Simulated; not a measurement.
# SrMgAl4Si4 (Mg on 50 % of the Sr sites, one arrangement): unfolded bands, part 2 of 3

How much of the parent's band structure survives the second element in SrMgAl4Si4 (Mg on 50 % of the Sr sites, one arrangement)?

DFT, PBE, plane-wave PAW, default files, scalar-relativistic.

So far: The structure; Relaxation.

The structure was built from a prototype and need not be the compound's stable phase.

## (3) Effective bands

The supercell folds the bands of 4 small cells together. Projecting each state on the small cell's wave vectors undoes that and gives the initial-state part of what angle-resolved photoemission maps, without matrix elements.

Input file input.yaml:

```yaml
crystal:
  lattice:
    - [-4.136880837, 0.0, 7.059339305]
    - [-4.136880837, 0.0, -7.059339305]
    - [4.136880837, -7.1652877945, 0.0]
  atoms:
    - { symbol: Mg, position: [0.5, 0.5, 0.5] }
    - { symbol: Sr, position: [0.5, 0.5, 0.0] }
    - { symbol: Mg, position: [0.0, 0.0, 0.5] }
    - { symbol: Sr, position: [0.0, 0.0, 0.0] }
    - { symbol: Si, position: [0.473984338, 0.1992166427, 0.1732009807] }
    - { symbol: Si, position: [0.4491879636, 0.2019374714, 0.6511254351] }
    - { symbol: Si, position: [0.973984338, 0.6992166427, 0.1732009807] }
    - { symbol: Si, position: [0.9491879636, 0.7019374714, 0.6511254351] }
    - { symbol: Si, position: [0.5508120364, 0.7980625286, 0.3488745649] }
    - { symbol: Si, position: [0.526015662, 0.8007833573, 0.8267990193] }
    - { symbol: Si, position: [0.0508120364, 0.2980625286, 0.3488745649] }
    - { symbol: Si, position: [0.026015662, 0.3007833573, 0.8267990193] }
    - { symbol: Al, position: [0.6581989216, 0.01586258, 0.1740615015] }
    - { symbol: Al, position: [0.6409386937, 0.0261169037, 0.6670555974] }
    - { symbol: Al, position: [0.1581989216, 0.51586258, 0.1740615015] }
    - { symbol: Al, position: [0.1409386937, 0.5261169037, 0.6670555974] }
    - { symbol: Al, position: [0.3590613063, 0.9738830963, 0.3329444026] }
    - { symbol: Al, position: [0.3418010784, 0.98413742, 0.8259384985] }
    - { symbol: Al, position: [0.8590613063, 0.4738830963, 0.3329444026] }
    - { symbol: Al, position: [0.8418010784, 0.48413742, 0.8259384985] }
kpoints:
  mp_grid: { grid: [6, 6, 6] }
scf:
  occupations: { method: fermi_dirac, width: 0.05 }
  n_extra_bands: 22
hamiltonian:
  xc: pbe
  pseudopotentials: { kind: paw }
output:
  forces: true
  stress: true
  efg: { contact_densities: true }
  dos:
    projected:
      site_lists:
        Mg1: [0, 2]
        Sr2: [1, 3]
        Si5: [4, 6, 9, 11]
        Si6: [5, 7, 8, 10]
        Al13: [12, 14, 17, 19]
        Al14: [13, 15, 16, 18]
    de: 0.05
    e_range: [-30, 12]
    method: { smearing: { sigma: 0.1, scheme: gaussian } }
  eigenstates:
    kpoints:
      - [0.0, 0.0, 0.0]
      - [-0.05, -0.05, 0.0]
      - [-0.1, -0.1, 0.0]
      - [-0.15, -0.15, 0.0]
      - [-0.2, -0.2, 0.0]
      - [-0.25, -0.25, 0.0]
      # [... 36 more points ...]
      - [0.13888917, 0.13888917, 0.444445]
      - [0.166667, 0.166667, 0.333334]
    e_range: [-9.0, 4.0]
    unfold: { supercell_matrix: [[-1, 0, 1], [-1, 0, -1], [0, -2, 0]] }
```

Launch:

```sh
$ dft run input.yaml --threads 4 --pin off --max-ram 12288MiB --backend cpu --events-out ev --progress --plain --runs-dir out
```

Numbers of over 12 decimals in the logs are rounded to 6 here.

What it wrote:

```text
[...]
Sr: output.efg is read without spin–orbit coupling, which moves field gradients at and beside such atoms by some per cent and up to a factor of two; PAW files take it under magnetization.noncollinear and magnetization.spin_orbit
[...]
Crystal: 20 atoms, lattice volume = 418.505 Å³
Basis set: ecut = 420 eV, 8201 PW (Γ), exchange–correlation on 120×120×120 points (8 copies of the dense FFT grid, shifted against one another)
Bands: 70, of which v1, the nominal top of the filled ones, is band 48 counted from 1 (47 counted from 0)
Symmetry: 8 space group operations
[...]
k-points: 68 of 216
[...]
SCF iter   1: F=—  HF=-20325.185011 eV  |F-HF|=—  |Δ(HF+E_count)|=         —  Δρ=1.62e-3  dr2=1.78e-2  ethr=1.77e-3  ⟨swp⟩=8.1  Hψ=25346  notcnv=0  defer=177
[...]
SCF iter   8: F=-20325.184652 eV  HF=-20325.184652 eV  |F-HF|=6.33e-9  |Δ(HF+E_count)|=   3.28e-8  Δρ=1.06e-6  dr2=1.59e-8  ethr=1.04e-10  ⟨swp⟩=12.8  Hψ=24292  notcnv=0
SCF 1 converged in 8 iterations: F = -20325.184652 eV  dr2 = 1.59e-8
[...]
NSCF: frozen V_eff on 44 k-points
SCF converged after 8 iterations
Free energy (F): -20325.184652 eV
[...]
Internal energy: -20325.164894 eV  (E = F + TS)
E sigma→0 (E₀):  -20325.174773 eV
Entropy (-TS):   -0.019758 eV (-0.988 meV/atom)
Fermi energy:    6.792310 eV
[...]
--- Forces (eV/Å), atoms counted from 1 ---
  atom   1  Mg    -0.00000000     0.00000000    -0.00000000
  atom   2  Sr    -0.00000000     0.00000000     0.00000000
  atom   3  Mg    -0.00000000     0.00000000    -0.00000000
  atom   4  Sr    -0.00000000     0.00000000     0.00000000
  atom   5  Si     0.00000000     0.01801473     0.00428254
  atom   6  Si    -0.00000000    -0.00137907     0.00763649
  atom   7  Si     0.00000000     0.01801473     0.00428254
  atom   8  Si    -0.00000000    -0.00137907     0.00763649
  atom   9  Si     0.00000000     0.00137907    -0.00763649
  atom  10  Si    -0.00000000    -0.01801473    -0.00428254
  atom  11  Si     0.00000000     0.00137907    -0.00763649
  atom  12  Si    -0.00000000    -0.01801473    -0.00428254
  atom  13  Al     0.00000000    -0.00171075     0.00439316
  atom  14  Al     0.00000000    -0.00880674     0.00669497
  atom  15  Al     0.00000000    -0.00171075     0.00439316
  atom  16  Al     0.00000000    -0.00880674     0.00669497
  atom  17  Al    -0.00000000     0.00880674    -0.00669497
  atom  18  Al    -0.00000000     0.00171075    -0.00439316
  atom  19  Al    -0.00000000     0.00880674    -0.00669497
  atom  20  Al    -0.00000000     0.00171075    -0.00439316
  max |Σ_I F_I| component: 8.67e-18 eV/Å
--- Stress (GPa, compression-positive) ---
        0.781670       0.000000       0.000000
        0.000000       0.046444       0.243348
        0.000000       0.243349       1.189851
  P = ⅓ Tr σ = 0.6727 GPa (6.727 kbar)
--- PAW observables at the nuclei: V_zz in 10²¹ V/m², potentials from the cell's mean, atoms counted from 1 ---
  atom   1  Mg V_zz =    +0.396828   η = 0.0074   by run symmetry: allowed
            electrostatic potential = -1100.354298 V   contact ρ = 7797.962646 e/Å³
  atom   2  Sr V_zz =    -1.060652   η = 0.3650   by run symmetry: allowed
            electrostatic potential = -5507.284490 V   contact ρ = 401068.883924 e/Å³
  atom   3  Mg V_zz =    +0.396828   η = 0.0074   by run symmetry: allowed
            electrostatic potential = -1100.354298 V   contact ρ = 7797.962646 e/Å³
  atom   4  Sr V_zz =    -1.060652   η = 0.3650   by run symmetry: allowed
            electrostatic potential = -5507.284490 V   contact ρ = 401068.883924 e/Å³
  atom   5  Si V_zz =    +1.041896   η = 0.9158   by run symmetry: allowed
            electrostatic potential = -1359.509208 V   contact ρ = 12812.147195 e/Å³
  atom   6  Si V_zz =    -1.101181   η = 0.2144   by run symmetry: allowed
            electrostatic potential = -1359.592002 V   contact ρ = 12812.160917 e/Å³
  atom   7  Si V_zz =    +1.041896   η = 0.9158   by run symmetry: allowed
            electrostatic potential = -1359.509208 V   contact ρ = 12812.147195 e/Å³
  atom   8  Si V_zz =    -1.101181   η = 0.2144   by run symmetry: allowed
            electrostatic potential = -1359.592002 V   contact ρ = 12812.160917 e/Å³
  atom   9  Si V_zz =    -1.101181   η = 0.2144   by run symmetry: allowed
            electrostatic potential = -1359.592002 V   contact ρ = 12812.160917 e/Å³
  atom  10  Si V_zz =    +1.041896   η = 0.9158   by run symmetry: allowed
            electrostatic potential = -1359.509208 V   contact ρ = 12812.147195 e/Å³
  atom  11  Si V_zz =    -1.101181   η = 0.2144   by run symmetry: allowed
            electrostatic potential = -1359.592002 V   contact ρ = 12812.160917 e/Å³
  atom  12  Si V_zz =    +1.041896   η = 0.9158   by run symmetry: allowed
            electrostatic potential = -1359.509208 V   contact ρ = 12812.147195 e/Å³
  atom  13  Al V_zz =    +0.450774   η = 0.6071   by run symmetry: allowed
            electrostatic potential = -1227.579553 V   contact ρ = 10085.240385 e/Å³
  atom  14  Al V_zz =    +0.558099   η = 0.5472   by run symmetry: allowed
            electrostatic potential = -1227.727032 V   contact ρ = 10084.754337 e/Å³
  atom  15  Al V_zz =    +0.450774   η = 0.6071   by run symmetry: allowed
            electrostatic potential = -1227.579553 V   contact ρ = 10085.240385 e/Å³
  atom  16  Al V_zz =    +0.558099   η = 0.5472   by run symmetry: allowed
            electrostatic potential = -1227.727032 V   contact ρ = 10084.754337 e/Å³
  atom  17  Al V_zz =    +0.558099   η = 0.5472   by run symmetry: allowed
            electrostatic potential = -1227.727032 V   contact ρ = 10084.754337 e/Å³
  atom  18  Al V_zz =    +0.450774   η = 0.6071   by run symmetry: allowed
            electrostatic potential = -1227.579553 V   contact ρ = 10085.240385 e/Å³
  atom  19  Al V_zz =    +0.558099   η = 0.5472   by run symmetry: allowed
            electrostatic potential = -1227.727032 V   contact ρ = 10084.754337 e/Å³
  atom  20  Al V_zz =    +0.450774   η = 0.6071   by run symmetry: allowed
            electrostatic potential = -1227.579553 V   contact ρ = 10085.240385 e/Å³
--- Band table (eV; the first three rows and the last of 68) ---
  k-point 0: bands = [... 44 lower, 5.9579, 6.5269, 6.6558, 6.9846, 6.9899, 7.1225, 7.1467, 7.4880, ... 18 higher]
  k-point 1: bands = [... 44 lower, 5.7896, 6.4966, 6.6348, 6.8039, 6.8657, 7.3084, 7.6682, 7.9080, ... 18 higher]
  k-point 2: bands = [... 44 lower, 5.9370, 5.9433, 6.5767, 6.6741, 6.8804, 7.5850, 7.7719, 7.9059, ... 18 higher]
  k-point 67: bands = [... 44 lower, 5.1635, 5.6061, 5.7683, 6.3852, 7.3101, 7.4137, 7.8130, 8.3408, ... 18 higher]
```

Run time: 77 s. Hardware: 4 threads of Arm Neoverse V1, shared host; peak memory 1.9 GiB; 5.1 min of CPU time.

The column dr2 measures how far the density is from self-consistency, as an energy; F and HF (Harris–Foulkes) agree once it is small.

Numbers from this step:

| Property | Result |
| --- | --- |
| pressure | 0.6727 GPa |
| zero of energy | Fermi level |
| share of occupied states in no projected shell | 0.0159 of the occupied states in the window |
| DOS at the Fermi level | 2.307 states/eV/cell |

A(k,E), total over k along the path and E. Zero: Fermi level.

Ten even steps from '_' (0.02 eV⁻¹) to '@' (4.31 eV⁻¹), each cell a mean:
```
######======--======--++++==**####**----==++--::::..::----..
@@##****==::--::::::..::++++++++@@@@**--**==--..........::::
++++::..::::........____..==++++++==++##==::..--______--....
..--::____..::::::______..::::--::......::::::--==::==++--==
--..--::______..::..__..________----::::--::----==++**--::..
**--..::::____..__..::..______..++**--::____..::====--..____
++++**::..::::..____________--++++==****==::________________
..::..====--::____________----::..::::----::----::::......__
++----__..::::::..______::::::--++**##++++==..::--====--::==
..::====::..::::::..__::--..--::..__..__::==++--::::::--==--
__::__::--==------**##==..::::::____......::--==++==----..__
____::..::::--==--::::--::--....______::::::........::::::__
____....::::::::::______--....________::::====..______::..::
______::....____..::..::==::::______....____::::________::--
______..--::------======..::________..________::::________..
....::::::______..--++==--::::::..::__________....::::::--++
::..______::------..____________::..____________::======--..
____________________________________________________________
____________________________________________________________
________..::........__..::..______________________........__
____::::::..::::::==++::....::..______________..::::::::--**
--::..______::::--::..::______::::--..____..::..__::----::..
```
Columns: k along the path (Å⁻¹) from 0 to 4.22 (not evenly spaced); rows upwards: E (eV) from -8.7 to 3.36.

Peaks of A(k,E) at the labelled points: for each region the eleven nearest the zero at most, each over 6 % of that point's highest, and the highest may be left out; weight and spread sum the levels within three half widths or 0.3 eV, so near peaks share levels. Peaks of the spectral function, the first 40 of 62 rows:

```tsv
point	weight on	E (eV)	A (1/eV)	weight near the peak	rms spread of levels (eV)
Γ	total	-2.36	0.496	0.146	0.055
Γ	total	-1.28	5.012	1.951	0.073
Γ	total	-0.14	3.506	0.987	0.032
Γ	total	0.22	4.571	1.925	0.069
Γ	total	0.3	4.545	1.925	0.069
Γ	total	0.92	3.321	0.959	0
Γ	total	1.82	2.72	1.242	0.108
Γ	total	2.02	2.766	1.358	0.141
Γ	total	2.5	7.024	2.814	0.09
Γ	total	2.9	3.949	2.516	0.221
Γ	total	3.2	4.059	1.05	0.012
M	total	-2.94	2.529	1	0.062
M	total	-2.88	2.547	1	0.062
M	total	-2.42	2.94	1	0.042
M	total	-1.9	1.8	0.5	0
M	total	-1.08	2.114	1	0.088
M	total	-0.94	2.13	1	0.088
M	total	-0.42	1.787	0.5	0
M	total	0.04	1.726	0.5	0
M	total	1.68	3.061	1	0.025
M	total	2.64	2.252	1	0.08
M	total	2.78	2.382	1.5	0.162
K	total	-7.98	6.028	1.973	0.042
K	total	-5.1	5.768	1.777	0.014
K	total	-4.76	2.747	0.715	0.061
K	total	-4.36	2.097	0.599	0.03
K	total	-3.12	0.582	0.106	0
K	total	-2.44	6.293	2.663	0.077
K	total	0.4	2.374	0.737	0
K	total	2.56	1.024	0.429	0.106
K	total	2.76	0.887	0.429	0.106
K	total	3.32	2.78	1.448	0.099
A	total	-3.64	2.991	0.93	0
A	total	-2.74	2.862	0.891	0.028
A	total	-1.06	4.339	2.105	0.108
A	total	-0.22	5.803	1.93	0.03
A	total	0.6	2.774	1.075	0.096
A	total	1.4	0.92	0.201	0
A	total	2.2	7.072	2.778	0.063
A	total	3.22	2.96	0.838	0
```

The DOS has structure finer than the step of the table below, so its rows give means over 1 eV, whole bins alone (the curve runs from -19.1 to 3.12 eV). Peaks (eV: height): total -17.2: 53.7, -7.7: 17.2, -2.5: 14.4; Si 3p -5.6: 4.04, -2.5: 7.85, -1.1: 9.04, 2.5: 2.84; Al 3p -7.7: 6.13, -2.5: 4.78, 1.5: 3.64, 2.5: 4.73; Si 3s -8.7: 3.77, -7.7: 9.98, -4.2: 1.39; Al 3s -8.7: 1.60, -5.6: 3.00, -4.8: 1.62, 1.2: 2.07.

* holds the states left over by the projection beside any projected weight of its own, shared among the starred shells. DOS against E, zero at the Fermi level; means over each step; 7 of 11 lines; values in states/eV/cell:

```tsv
E (eV)	total	Si 3p	Al 3p	Si 3s	Al 3s	Mg 3s	Mg 3p*
-18	0.00888	1.9e-4	1.2e-4	5.3e-5	1.7e-5	1.9e-6	0
-17	12.0	0.197	0.111	0.0474	0.0145	0.00251	3.3e-6
-16	0	0	0	0	0	0	0
-15	0	0	0	0	0	0	0
-14	0	0	0	0	0	0	0
-13	0	0	0	0	0	0	0
-12	0	0	0	0	0	0	0
-11	0.116	0.00630	0.00590	0.0432	0.0429	0.00597	1.5e-4
-10	2.84	0.245	0.457	1.04	0.899	0.0671	0.00427
-9	4.89	0.387	1.33	1.98	0.979	0.0719	0.00855
-8	7.77	0.215	2.61	4.23	0.420	0.0796	0.0184
-7	0.386	0.00394	0.136	0.233	0.00456	9.4e-4	0.00107
-6	2.77	1.28	0.349	0.112	0.932	0.0332	0.0103
-5	7.32	3.32	1.06	0.797	1.69	0.247	0.0330
-4	6.88	3.08	1.66	0.969	0.817	0.135	0.0424
-3	9.20	4.76	3.08	0.427	0.439	0.186	0.0764
-2	10.5	6.21	2.94	0.392	0.330	0.187	0.147
-1	9.39	6.73	1.62	0.271	0.158	0.0898	0.196
0	3.33	1.73	0.587	0.182	0.378	0.0900	0.171
1	8.35	1.24	2.38	0.649	1.64	0.776	0.775
2	11.5	2.21	3.62	0.686	1.39	0.373	1.49
```

Sums over each group's atoms; a table of it gives point samples, which can step over narrow peaks. DOS of the group against E, zero at the Fermi level; 7 of 12 lines; values in states/eV:

```tsv
E (eV)	Si6: Si 3p	Si5: Si 3p	Al13: Al 3p	Al14: Al 3p	Si6: Si 3s	Si5: Si 3s	Al13: Al 3s
-18	0	0	0	0	0	0	0
-17	0.0634	0.106	0.0489	0.0273	0.0160	0.0169	0.00505
-16	0	0	0	0	0	0	0
-15	0	0	0	0	0	0	0
-14	0	0	0	0	0	0	0
-13	0	0	0	0	0	0	0
-12	0	0	0	0	0	0	0
-11	6.7e-6	7.0e-6	5.2e-6	3.7e-6	6.0e-5	5.6e-5	5.3e-5
-10	0.140	0.146	0.300	0.228	0.658	0.522	0.429
-9	0.160	0.169	0.499	0.584	0.823	0.765	0.416
-8	0.0867	0.0656	0.747	0.888	1.50	1.19	0.151
-7	0	0	0	0	0	0	0
-6	0.222	0.175	0.0592	0.0496	0.0103	0.0315	0.181
-5	1.81	1.28	0.474	0.511	0.373	0.432	0.769
-4	1.25	1.51	0.784	0.722	0.518	0.466	0.375
-3	2.28	2.93	1.75	1.61	0.228	0.216	0.358
-2	2.81	2.91	1.42	1.27	0.170	0.170	0.209
-1	4.34	4.02	1.03	0.826	0.252	0.0920	0.116
0	0.678	0.644	0.218	0.191	0.0497	0.0896	0.186
1	0.374	0.726	1.25	0.985	0.282	0.345	0.713
2	1.05	1.07	1.88	1.50	0.358	0.293	0.658
```

Simulated valence spectra by photon energy, shown to 13 eV, since a deeper line would dwarf them at some energies; the 100 % can be that line's tail at the edge; this run's widths, added to any smearing of the DOS itself: Gaussian 0.6 eV, Lorentzian 0.1 eV plus 0.05 an eV of depth. The intensity by binding energy, zero at the Fermi level; values in % of the maximum within 13 eV:

```tsv
binding energy (eV)	21.2 eV	40.8 eV	1486.7 eV	8047.8 eV	9251.7 eV
-1	1.86	2.27	1.52	1.11	1.09
0	26.7	22.2	10.7	5.73	5.59
1	94.2	87.7	37.8	18.2	17.8
2	87.3	93.6	43.1	24.1	23.7
3	70.7	85.4	43.5	28.4	28.1
4	59.9	74.9	54.2	45.3	45.1
5	66.0	78.8	61.8	52.6	52.4
6	29.0	35.3	28.5	24.4	24.2
7	16.4	27.4	28.9	28.3	28.3
8	53.3	89.7	97.6	97.5	97.5
9	41.9	65.6	70.0	69.1	69.1
10	26.2	39.6	43.2	42.7	42.7
11	6.53	12.2	13.7	13.2	13.0
12	-	7.10	8.12	7.25	7.04
```

Maxima picked by a test of local sharpness, so broad peaks and shoulders can be missing; peaks within 0.45 eV of a curve's cut are left out. Valence peaks, by row:

```tsv
photon energy (eV)	binding energy (eV)	height (% of the maximum within 13 eV)	main shell	its share (%)
21.2	7.9	53.92	Si 3s	72.66
21.2	4.7	67.09	Si 3p	38.7
21.2	2.4	86.88	Si 3p	56.75
21.2	1.25	100	Si 3p	59
40.8	17.2	415.6	Sr 4p	99.4
40.8	7.85	91.65	Si 3s	72.51
40.8	4.6	81.44	Si 3p	34.41
40.8	2.5	100	Si 3p	52.69
40.8	1.3	95.61	Si 3p	66.06
1487	17.2	500.3	Sr 4p	99.67
1487	7.85	100	Si 3s	86.94
1487	4.65	64.04	Si 3s	41.64
1487	2.55	47.3	Si 3p	37.02
8048	17.2	420.1	Sr 4p	99.68
8048	7.85	100	Si 3s	89.44
8048	4.65	54.95	Si 3s	49.93
9252	17.2	399.4	Sr 4p	99.66
9252	7.85	100	Si 3s	89.47
9252	4.65	54.72	Si 3s	50.15
```

[end of part 2 of 3]

[Logs are printed without paths, hosts, clocks, repeated set-up lines and the standing remarks that a program may print on its own settings, such as how far it seeks lower states.]

[Hosts, paths, dates, database ids (printed as entryN), source tags and the programs' standing remarks are cut or masked in the printed files.]

[Maps of the electrostatic potential energy from the program leave out the sawtooth potential of an applied field or a dipole correction, so their vacuum need not be flat; work functions include it.]
